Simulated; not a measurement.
**Screened interactions in Cs2CuF4 (I4/mmm)**

How strongly is the local Coulomb interaction screened in Cs2CuF4 (I4/mmm)?

Program: an electronic-structure code. Level of theory: non-magnetic PBEsol, then constrained RPA, plane waves, PAW. Results are calculated unless marked as measured.

## Step 1: Set-up

It takes space group I4/mmm (No. 139, tetragonal). The conventional cell has a = 4.319 Å, b = 4.319 Å, c = 14.126 Å, α = 90.00°, β = 90.00°, γ = 90.00°. Nearest to Cs lie 9 F at 2.98 to 3.11 Å. Nearest to Cu lie 6 F at 1.89 to 2.16 Å. F has 1 Cu at 1.89 Å and 5 Cs at 3.06 to 3.11 Å nearest. Nearest to F lie 2 Cu at 2.16 Å and 4 Cs at 2.98 Å. Farther neighbours and most contacts between anions are not listed.

The cell and positions are those that the Materials Project relaxed with its own functionals (PBE, PBE+U or r2SCAN), kept fixed. At the settings of the band run the largest force is still 0.16 eV/Å. The program's search for lower electronic states was switched off, so nothing shows that the state found is the lowest. Spin-orbit coupling is left out unless a step names it. The default PAW set here is soft_2. Its files were made with PBE.

## Step 2: PBEsol bands and orbital weights

This step: DFT, PBEsol, plane waves, PAW.

input.yaml

```yaml
crystal:
  lattice:
    - [7.0632472, 2.15970356, -2.15970356]
    - [7.0632472, -2.15970356, 2.15970356]
    - [-7.0632472, -2.15970356, -2.15970356]
  atoms:
    - { symbol: Cs, position: [0.35435957, 0.35435957, 0.0] }
    - { symbol: Cs, position: [0.64564043, 0.64564043, 0.0] }
    - { symbol: Cu, position: [0.0, 0.0, 0.0] }
    - { symbol: F, position: [0.13390815, 0.13390815, 0.0] }
    - { symbol: F, position: [0.86609184, 0.86609184, 0.0] }
    - { symbol: F, position: [0.5, 0.0, 0.5] }
    - { symbol: F, position: [0.0, 0.5, 0.5] }
kpoints:
  mp_grid: { grid: [8, 8, 8] }
  band_path:
    path:
      - [[0.0, 0.0, 0.0], [0.0, 0.0, 0.5], [0.25, 0.25, 0.25], [0.0, 0.5, 0.0], [0.0, 0.0, 0.0], [0.5, 0.5, -0.5], [0.27337327, 0.72662673, -0.27337327]]
      - [[-0.27337327, 0.27337327, 0.27337327], [0.0, 0.0, 0.0]]
      - [[0.0, 0.0, 0.5], [-0.04674654, 0.04674654, 0.5]]
      - [[0.5, 0.5, -0.04674654], [0.5, 0.5, -0.5]]
    npoints: 10
hamiltonian:
  xc: pbesol
scf:
  occupations: { method: gaussian, width: 0.08 }
  n_extra_bands: 19
  max_iter: 150
  lower_state_search: "off"
output:
  eigenvalues: true
  forces: true
  stress: true
  fatbands: true
  write_density: true
  write_potential: true
  elf: true
  volumetric_format: npy
```

Command:

```bash
$ dft run input.yaml --threads 4 --pin off --max-ram 9216MiB --backend cpu --events-out ev --progress --plain --runs-dir out
```

Numbers of over 12 decimals in the logs are rounded to 6 here.

Output:

```text
basis.fft_grid_basis auto: the FFT boxes are laid along the combinations [[1, -1, 0], [0, 1, 0], [1, 0, 1]] of the cell's own vectors, 6.109, 7.695 and 4.319 Å long. The dense box has 45×54×30 points. Along the cell's own vectors, as sized, it would have 54×54×54, 2.16 times as many. Of the 16 symmetry operations that the crystal satisfies within crystal.symmetry.tolerance (time reversal apart; of a slab, those that  [...]
scf.n_extra_bands = 19 over 33 filled bands (N_el = 65.0): the run solves 52 bands
Engine: dft, aarch64-unknown-linux-gnu
Pseudopotentials: kind: paw
Pseudopotential: Cs, paw, valence charge 9, recommended cutoff 420 eV (normal), Cs.paw
Pseudopotential: Cu, paw, valence charge 19, recommended cutoff 420 eV (normal), Cu.paw
Pseudopotential: F, paw, valence charge 7, recommended cutoff 420 eV (normal), F.paw
Functional definition: PBEsol
  exchange = pbesol_x
  correlation = pbesol_c
Crystal: 7 atoms, lattice volume = 131.781 Å³
Basis set: ecut = 420 eV, 2559 PW (Γ), FFT grids on a1−a2, a2, a1+a3, exchange–correlation on 90×108×60 points (8 copies of the dense FFT grid, shifted against one another)
Bands: 52, of which v1, the nominal top of the filled ones, is band 33 counted from 1 (32 counted from 0)
Symmetry: 16 space group operations
Space group: I4/mmm (ITA 139), of the structure as read, at distance tolerance 5.1e-5 Å
k-points: 59 of 512
Non-local potential: Cs, projectors of the file, l = 0: 3, l = 1: 2, l = 2: 2, l = 3: 2
Non-local potential: Cu, projectors of the file, l = 0: 3, l = 1: 2, l = 2: 3, l = 3: 1
Non-local potential: F, projectors of the file, l = 0: 2, l = 1: 2, l = 2: 1
PAW form: soft (Blöchl's): semilocal exchange-correlation on the pseudo side does not see the compensation charge
PAW frozen core: Cs, regenerated for the run's functional, and the local potential with it (the file was generated under x = pbe(κ = 0.804, μ = 0.219515), c = pbe(β = 0.066725))
PAW frozen core: Cu, regenerated for the run's functional, and the local potential with it (the file was generated under x = pbe(κ = 0.804, μ = 0.219515), c = pbe(β = 0.066725))
PAW frozen core: F, regenerated for the run's functional, and the local potential with it (the file was generated under x = pbe(κ = 0.804, μ = 0.219515), c = pbe(β = 0.066725))
PAW one-centre angular grid: Cs, 194 points (default); XC on 64 Gauss nodes
PAW one-centre angular grid: Cu, 590 points (default); XC on 64 Gauss nodes
PAW one-centre angular grid: F, 110 points (default); XC on 64 Gauss nodes
Initial density: superposition of atomic densities (neutral atoms: chi_scale 0, normalization atom), corrected by the library's trained network
Initial wavefunctions: pseudopotential atomic-orbital guess
Functional: x = pbesol(κ = 0.804, μ = 0.123457), c = pbesol(β = 0.046)
SCF iter   1: F=—  HF=-20966.594833 eV  |F-HF|=—  |Δ(HF+E_count)|=         —  Δρ=1.26e-2  dr2=1.31e-1  ethr=1.77e-3  ⟨swp⟩=7.0  Hψ=14473  notcnv=0  defer=311
preconditioner: auto → LDOS  [metal: Δε(μ)=0.025 eV  Ē_g=16.734 eV  σ=0.080 eV  W_gap=0.17  n_scr=32 (ndim 8)  ℏωp=24.4 eV  f_vac=0.093  D(μ)=6.40/eV (n_scr^D=54)  β→1.0]
SCF iter   2: F=—  HF=-20966.604268 eV  |F-HF|=—  |Δ(HF+E_count)|=   9.44e-3  Δρ=1.45e-2  dr2=1.37e-1  ethr=2.01e-4  ⟨swp⟩=2.0  Hψ=5906  notcnv=0  defer=701
SCF iter   3: F=—  HF=-20966.556218 eV  |F-HF|=—  |Δ(HF+E_count)|=   4.80e-2  Δρ=2.87e-3  dr2=5.40e-3  ethr=2.01e-4  ⟨swp⟩=2.7  Hψ=4220  notcnv=0  defer=701
SCF iter   4: F=—  HF=-20966.555976 eV  |F-HF|=—  |Δ(HF+E_count)|=   2.42e-4  Δρ=1.73e-3  dr2=2.65e-3  ethr=8.31e-6  ⟨swp⟩=2.3  Hψ=4568  notcnv=0  defer=692
SCF iter   5: F=—  HF=-20966.555823 eV  |F-HF|=—  |Δ(HF+E_count)|=   1.53e-4  Δρ=1.42e-3  dr2=1.88e-3  ethr=4.08e-6  ⟨swp⟩=1.0  Hψ=2361  notcnv=0  defer=692
SCF iter   6: F=—  HF=-20966.555719 eV  |F-HF|=—  |Δ(HF+E_count)|=   1.05e-4  Δρ=1.17e-3  dr2=1.37e-3  ethr=2.90e-6  ⟨swp⟩=1.0  Hψ=2361  notcnv=0  defer=692
SCF iter   7: F=—  HF=-20966.555573 eV  |F-HF|=—  |Δ(HF+E_count)|=   1.45e-4  Δρ=6.67e-4  dr2=4.69e-4  ethr=2.10e-6  ⟨swp⟩=2.0  Hψ=2501  notcnv=0  defer=692
SCF iter   8: F=—  HF=-20966.555520 eV  |F-HF|=—  |Δ(HF+E_count)|=   5.32e-5  Δρ=3.97e-4  dr2=1.79e-4  ethr=7.21e-7  ⟨swp⟩=2.4  Hψ=3322  notcnv=0  defer=692
SCF iter   9: F=—  HF=-20966.555501 eV  |F-HF|=—  |Δ(HF+E_count)|=   1.87e-5  Δρ=2.84e-4  dr2=8.49e-5  ethr=2.75e-7  ⟨swp⟩=1.0  Hψ=2361  notcnv=0  defer=692
SCF iter  10: F=—  HF=-20966.555607 eV  |F-HF|=—  |Δ(HF+E_count)|=   1.06e-4  Δρ=1.65e-4  dr2=2.76e-5  ethr=1.31e-7  ⟨swp⟩=1.0  Hψ=2361  notcnv=0  defer=692
SCF iter  11: F=—  HF=-20966.555605 eV  |F-HF|=—  |Δ(HF+E_count)|=   2.48e-6  Δρ=3.28e-5  dr2=9.45e-7  ethr=4.24e-8  ⟨swp⟩=2.1  Hψ=3095  notcnv=0  defer=692
SCF iter  12: F=-20966.555605 eV  HF=-20966.555605 eV  |F-HF|=6.24e-9  |Δ(HF+E_count)|=   1.27e-7  Δρ=6.93e-6  dr2=2.79e-8  ethr=1.54e-10  ⟨swp⟩=16.7  Hψ=24715  notcnv=0
SCF 1 converged in 12 iterations: F = -20966.555605 eV  dr2 = 2.79e-8
  greatest PAW one-centre occupation: 1.000 electrons in one spin orbital (limit 2), on the Cu atom at site 2 (counted from 0), in its partial waves of l = 0
NSCF: frozen V_eff on 94 k-points
SCF converged after 12 iterations
Free energy (F): -20966.555605 eV
Harris-Foulkes:  -20966.555605 eV  (|F-HF|=6.24e-9)
Internal energy: -20966.535935 eV  (E = F + TS)
E sigma→0 (E₀):  -20966.545770 eV
Entropy (-TS):   -0.019670 eV (-2.810 meV/atom)
Fermi energy:    5.956858 eV
--- Per-component energies (eV) ---
  E_band       = -693.235145
  E_kinetic    = 1405.299442
  E_local      = -10738.139331  (includes V_loc(G=0)·N_el)
  E_nonlocal   = 752.984222
  E_hartree    = 4707.720850
  E_xc         = -748.938726
  E_vxc        = -773.337490  (∫ρ·V_xc dr)
  E_paw        = -12367.620444  (= ΣΔE_a)
  E_vpaw       = -755.505512  (= ΣTr[D̂ρ^β])
  E_aug_tail   = 0.008160  (compensation charges beyond the density's cutoff)
  E_ewald      = -3978.514401
  E_core_change = 0.664293  (= ΣΔE_core)
  E_smearing   = -0.019670  (= −TS)
  E_closure    = -0.000000  (closes the sum)
  Σ components = -20966.555605   (vs F -20966.555605, Δ=0.00e0)
--- Forces (eV/Å), atoms counted from 1 ---
  atom   1  Cs     0.15555528    -0.00000000    -0.00000000
  atom   2  Cs    -0.15555528     0.00000000     0.00000000
  atom   3  Cu    -0.00000000    -0.00000000     0.00000000
  atom   4  F      0.14059809     0.00000000     0.00000000
  atom   5  F     -0.14059809    -0.00000000    -0.00000000
  atom   6  F     -0.00000000     0.00000000     0.00000000
  atom   7  F     -0.00000000     0.00000000     0.00000000
  max |Σ_I F_I| component: 5.55e-17 eV/Å
--- Stress (GPa, compression-positive) ---
       -0.244792      -0.000000       0.000000
       -0.000000      -1.043159       0.000000
       -0.000000       0.000000      -1.043159
  P = ⅓ Tr σ = -0.7770 GPa (-7.770 kbar)
--- Band table (eV; the first three rows and the last of 59) ---
  k-point 0: bands = [... 29 lower, 4.5118, 4.6522, 4.6522, 5.1205, 9.4118, 10.7903, 11.9974, 12.0678, ... 15 higher]
  k-point 1: bands = [... 29 lower, 4.6369, 4.6728, 4.7781, 5.3493, 9.9142, 10.9764, 12.4055, 12.4178, ... 15 higher]
  k-point 2: bands = [... 29 lower, 4.6705, 4.7346, 5.3332, 5.7332, 10.9751, 11.2594, 11.8221, 12.9474, ... 15 higher]
  k-point 58: bands = [... 29 lower, 4.5118, 4.6476, 4.6476, 5.0509, 10.4354, 10.6158, 10.6770, 12.1777, ... 15 higher]
```

Elapsed: 13 s, on 4 threads of Arm Neoverse V2, shared host; peak memory 0.77 GiB.

Reading the cycles: dr2 is the Hartree energy of the density residual (eV), the measure of convergence; HF is the Harris–Foulkes estimate of the energy, which meets the free energy F at convergence.

This step gave:

```
pressure : -0.7770 GPa
```

The electronic bands at the labelled points (eV, zero at the Fermi level):

```tsv
point	band 30	band 31	band 32	band 33	band 34	band 35	band 36	band 37
Γ	-1.45	-1.30	-1.30	-0.84	3.46	4.83	6.04	6.11
halfway	-1.29	-1.22	-0.62	-0.22	5.02	5.30	5.87	6.99
X	-1.12	-1.10	0.13	0.14	4.68	5.37	5.88	6.02
halfway	-1.12	-1.10	0.13	0.14	4.76	5.23	5.89	6.01
P	-1.13	-1.10	0.13	0.14	4.97	4.97	5.91	5.99
halfway	-1.19	-1.18	-0.47	0.14	5.13	5.38	6.34	6.34
N	-1.28	-1.25	-1.23	0.14	5.21	5.27	6.57	6.84
halfway	-1.32	-1.29	-1.26	-0.32	4.43	5.12	6.14	6.61
Γ	-1.45	-1.30	-1.30	-0.84	3.46	4.83	6.04	6.11
halfway	-1.45	-1.31	-1.31	-0.87	3.87	4.63	5.45	6.34
M	-1.45	-1.31	-1.31	-0.91	4.48	4.66	4.72	6.22
halfway	-1.32	-1.29	-1.28	-0.43	4.83	5.10	5.50	6.27
S	-1.28	-1.24	-1.24	0.12	5.07	5.42	6.51	6.76
jump to S0	-1.28	-1.24	-1.24	0.12	5.07	5.42	6.51	6.76
halfway	-1.33	-1.28	-1.25	-0.25	4.50	5.17	6.14	6.96
Γ	-1.45	-1.30	-1.30	-0.84	3.46	4.83	6.04	6.11
jump to X	-1.12	-1.10	0.13	0.14	4.68	5.37	5.88	6.02
halfway	-1.12	-1.10	0.13	0.13	4.69	5.37	5.89	6.04
R	-1.13	-1.11	0.10	0.12	4.72	5.38	5.92	6.07
jump to G	-1.13	-1.11	0.10	0.12	4.72	5.38	5.92	6.07
halfway	-1.29	-1.25	-0.74	-0.32	5.27	5.28	5.78	6.36
M	-1.45	-1.31	-1.31	-0.91	4.48	4.66	4.72	6.22
```

Of the projections kept (Cu 3d, F 2p), the largest for each band there; the rest of the weight can lie on other orbitals:

```tsv
point	band 30	band 31	band 32	band 33	band 34	band 35	band 36	band 37
Γ	Cu 3d 0.98	Cu 3d 0.75	Cu 3d 0.75	Cu 3d 0.72	Cu 3d 0.01	F 2p 0.01	-	F 2p 0.03
X	Cu 3d 0.73	Cu 3d 0.80	Cu 3d 0.62	Cu 3d 0.64	-	F 2p 0.01	F 2p 0.07	-
P	Cu 3d 0.73	Cu 3d 0.80	Cu 3d 0.62	Cu 3d 0.64	-	-	F 2p 0.01	F 2p 0.08
N	Cu 3d 0.83	Cu 3d 0.85	Cu 3d 0.84	Cu 3d 0.62	F 2p 0.04	F 2p 0.04	F 2p 0.13	F 2p 0.02
Γ	Cu 3d 0.98	Cu 3d 0.75	Cu 3d 0.75	Cu 3d 0.72	Cu 3d 0.01	F 2p 0.01	-	F 2p 0.03
M	Cu 3d 0.98	Cu 3d 0.76	Cu 3d 0.76	Cu 3d 0.74	-	F 2p 0.06	F 2p 0.07	F 2p 0.05
```

Electrostatic potential energy in the ac plane of the conventional cell at fractional y = 0.000, with atoms of Cs and Cu and F within 0.2 Å of it. With pseudopotentials it is smooth inside the atoms' cores, unlike the true potential.

Ten even steps from '_' (-38 eV) to '@' (11 eV), each cell a mean:
```
__..++%%@@**::::==%%@@##::__
**##@@@@@@@@@@@@@@@@@@@@%%**
..--%%@@@@@@@@@@@@@@@@@@**..
__::%%@@@@@@@@@@@@@@@@@@++..
%%@@@@@@@@@@@@@@@@@@@@@@@@%%
@@@@@@@@@@@@@@@@@@@@@@@@@@@@
**##%%%%@@@@@@@@@@@@@@%%##**
======**%%@@@@@@@@@@%%++====
++====++%%@@@@@@@@@@##======
====++##@@@@@@@@@@@@%%**====
##%%%%@@@@@@%%%%@@@@@@@@%%%%
@@@@@@@@@@++..__::##@@@@@@@@
@@@@@@@@@@**::::==%%@@@@@@@@
**##%%@@@@@@@@@@@@@@@@%%##**
======**%%@@@@@@@@@@%%++====
++====++%%@@@@@@@@@@##======
====++##%%@@@@@@@@@@%%**====
##%%%%@@@@@@@@@@@@@@@@@@%%##
@@@@@@@@@@@@@@@@@@@@@@@@@@@@
**%%@@@@@@@@@@@@@@@@@@@@@@##
__..##@@@@@@@@@@@@@@@@@@==__
--++@@@@@@@@@@@@@@@@@@@@##--
==**%%@@@@@@%%%%@@@@@@@@##++
____--%%@@++..__::##@@**..__
```
Columns run along a (4.3 Å; values clipped at the 3rd and 97th percentile), rows up along c (14.1 Å), edges of the conventional cell, whose origin can differ from the input's. Atoms in or near the plane, at fractional coordinates: Cs at (0.00, 0.35), Cs at (0.00, 0.65), Cu at (0.00, 0.00), F at (0.00, 0.13), F at (0.00, 0.87), F at (0.50, 0.00), F at (0.50, 0.50).

ELF in the ac plane of the conventional cell at fractional y = 0.000, with atoms of Cs and Cu and F within 0.2 Å of it. It is the smooth field of the valence electrons, not physical close to the nuclei.

Ten even steps from '_' (0.00) to '@' (0.87), each cell a mean:
```
++--....==##%%%%%%**::..::++
----::....--++++==::__..::--
##%%##==..__________::++%%%%
##%%%%++..__________--##%%%%
**++==::____________..--++**
......__________________....
%%%%%%**--..______::++##%%%%
++##@@@@##--____..++%%@@@@**
__==%%@@##--____..++@@@@##::
%%@@@@##--......__..++%%@@%%
##**==..::++####**--..::++##
______::**%%%%##%%%%==..____
::..__::++%%%%%%%%##--....::
@@%%**--..--++++==::..==##@@
++##@@%%++..______::##@@@@**
__==%%@@%%--____..++@@@@##::
##@@@@@@##::____..==%%@@@@%%
##****==::________..--++****
......__________________....
####++--____________..==**##
**%%%%++..__________--##@@##
####**::____....____..==**##
::::..__..==####**--......::
##==::..==%%%%##%%##::..--**
```
Columns run along a (4.3 Å), rows up along c (14.1 Å), edges of the conventional cell, whose origin can differ from the input's. Atoms in or near the plane, at fractional coordinates: Cs at (0.00, 0.35), Cs at (0.00, 0.65), Cu at (0.00, 0.00), F at (0.00, 0.13), F at (0.00, 0.87), F at (0.50, 0.00), F at (0.50, 0.50).

[end of part 1 of 2]

[Paths, hosts, dates, memory and timing lines, banners, echoed tables and standing remarks are left out of the program output.]

[Logs are printed without paths, hosts, clocks, repeated set-up lines and the standing remarks that a program may print on its own settings, such as how far it seeks lower states.]

[Runs of the session that timed out or met a known fault of the program may be left out.]

[Hosts, paths, dates, database ids (printed as entryN), source tags and the programs' standing remarks are cut or masked in the printed files.]
